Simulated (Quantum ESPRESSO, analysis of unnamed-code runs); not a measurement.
Some values are withheld and marked by numbers in brackets.

## Vibrations at B_Si in SiC (F-43m) from displaced atoms (Quantum ESPRESSO)

The cell holds 54 atoms: 26 Si, 27 C and 1 B. Cell: a = 9.182 Å, b = 9.182 Å, c = 9.182 Å, α = 60.0°, β = 60.0°, γ = 60.0°. It derives from SiC. Nearest the centre at fractional (0.333, 0.667, 0.667): B35 at 0.01 Å, C36 at 1.77 Å, C18 at 1.77 Å, C34 at 1.77 Å, C30 at 1.78 Å, Si23 at 3.02 Å, Si5 at 3.02 Å, Si31 at 3.02 Å. The cell carries charge −1.

- method: Quantum ESPRESSO plane-wave DFT, LDA, GBRV 1.5 LDA potentials; relaxation of all atoms of a defect supercell at fixed charge in a uniform background (and 2 further levels or steps)
- program: Quantum ESPRESSO 7.5 and analysis of the unnamed code runs 0.2.0
- settings of one run: cutoff 612.256 eV, 116 bands, valence C: 4.0, Si: 4.0, B: 3.0 e, potential kinds C: us, Si: us, B: us, LDA form PZ81
- cost: 31 runs, 24 min in all on 4 MPI ranks of Intel Xeon Platinum 8259CL at 2.50GHz (Skylake/Cascade Lake), shared host (the runs of this entry)
- notes: The cell carries charge −1 in a uniform background. Limits: harmonic modes at zero temperature, one cell at the zone centre, and LDA’s own bond lengths, which move frequencies by a few per cent; hydrogen in a bridge or a short hydrogen bond is strongly anharmonic, and modes on the outer displaced atoms depend on the cut.
- atoms displaced: 5
- highest modes: [1]
- highest mode lies on: 4 C atoms, share 0.75

Q: Give the missing entries.

[1] highest modes (Si26BC27 (B_Si)): 827 (3 modes), 765 (2 modes), 708, 705 (3 modes) cm⁻¹. The highest mode lies at 827 cm⁻¹, with a share of 0.75 on 4 C atoms.

[Hosts, paths, dates, database ids (printed as entryN), source tags and the programs' standing remarks are cut or masked in the printed files.]
